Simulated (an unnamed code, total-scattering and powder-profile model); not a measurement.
**Cell from a noisy scan: MoPbS2N**

Simulated profile: kinematic lines, pseudo-Voigt shape with a Gaussian part from the instrument and a Lorentzian part 0.9λ/(D cos θ) + 4ε tan θ from the sample; no absorption or asymmetry.

Set-up: Cu Kα1+Kα2 X-rays, λ = 1.5406 Å (Kα1); 10° to 85° in steps of 0.02°; instrument width H² = U tan²θ + V tan θ + W with U = 0.00339, V = -0.00671, W = 0.0116 deg²; strongest peak 100000 counts, Poisson noise, background 2 % of it at low angle. The phase is pure MoPbS2N. A made-up structure: cell and coordinates come from a r2SCAN relaxation of a made-up starting structure. Peaks picked from the smoothed scan:

| 2θ (°) | height | FWHM (°) |
| --- | --- | --- |
| 18.045 | 15.6 | 0.205 |
| 23.293 | 1.3 | 0.216 |
| 25.625 | 54.6 | 0.214 |
| 29.614 | 100.0 | 0.223 |
| 34.890 | 26.0 | 0.229 |
| 36.548 | 47.1 | 0.239 |
| 41.041 | 4.2 | 0.253 |
| 43.772 | 1.3 | 0.259 |
| 47.700 | 53.1 | 0.287 |
| 51.299 | 2.2 | 0.269 |
| 52.627 | 13.7 | 0.285 |
| 54.813 | 10.7 | 0.295 |
| 56.084 | 0.9 | 0.276 |
| 59.419 | 8.2 | 0.301 |
| 61.497 | 21.9 | 0.357 |
| 64.685 | 7.9 | 0.346 |
| 68.802 | 0.9 | 0.342 |
| 73.706 | 16.7 | 0.394 |
| 77.367 | 4.9 | 0.088 |
| 77.609 | 5.9 | 0.474 |
| 79.429 | 6.0 | 0.390 |
| 80.251 | 1.8 | 0.215 |
| 83.348 | 1.3 | 0.417 |

Picked widths are read at half the prominence, so those of peaks with close neighbours or at the end of the range are artefacts. Each line has a Kα2 partner, which isn't picked apart here.

Q: What cell do the peaks give, and how far can it be trusted?

On tetragonal axes (1/d² = (h² + k²)/a² + l²/c²) the peaks free of neighbours at other d are 18.045° = 100, 25.625° = 110, 29.614° = 101, 34.890° = 111, 36.548° = 200, 41.041° = 210, 51.299° = 102, 52.627° = 220, 54.813° = 112, 59.419° = 310, 79.429° = 312. Least squares on the picked positions gives a = 4.9146 Å, c = 3.8187 Å, r.m.s. 0.0101° in 2θ. The other picked peaks are weak, overlap or lie at the end of the range, and are left out of the fit. Where Kα1 and Kα2 aren't resolved the maximum lies above the Kα1 position, which biases the cell low.

The simulation used a = 4.9158 Å, c = 3.8195 Å in P4/mmm, with crystallites of 60 nm; 31 lines above 0.2 % of the strongest lie in the range and 23 maxima were picked. The fitted edges miss the true ones by up to 0.0011 Å.

In the true structure no condition holds for general hkl: the lattice is primitive. The space group sets no further condition on zones or rows. Absences alone leave P4, P-4, P4/m, P422, P4mm, P-42m, P-4m2 and P4/mmm; intensities must choose among them.

The run (unnamed code, cell relaxation, r2SCAN, MoPbS2N, 5 atoms, k-mesh 6×6×6, cutoff 500 eV) took 32 s on 4 threads of Arm Neoverse V1, shared host.

[A formula made up here can match a known compound.]
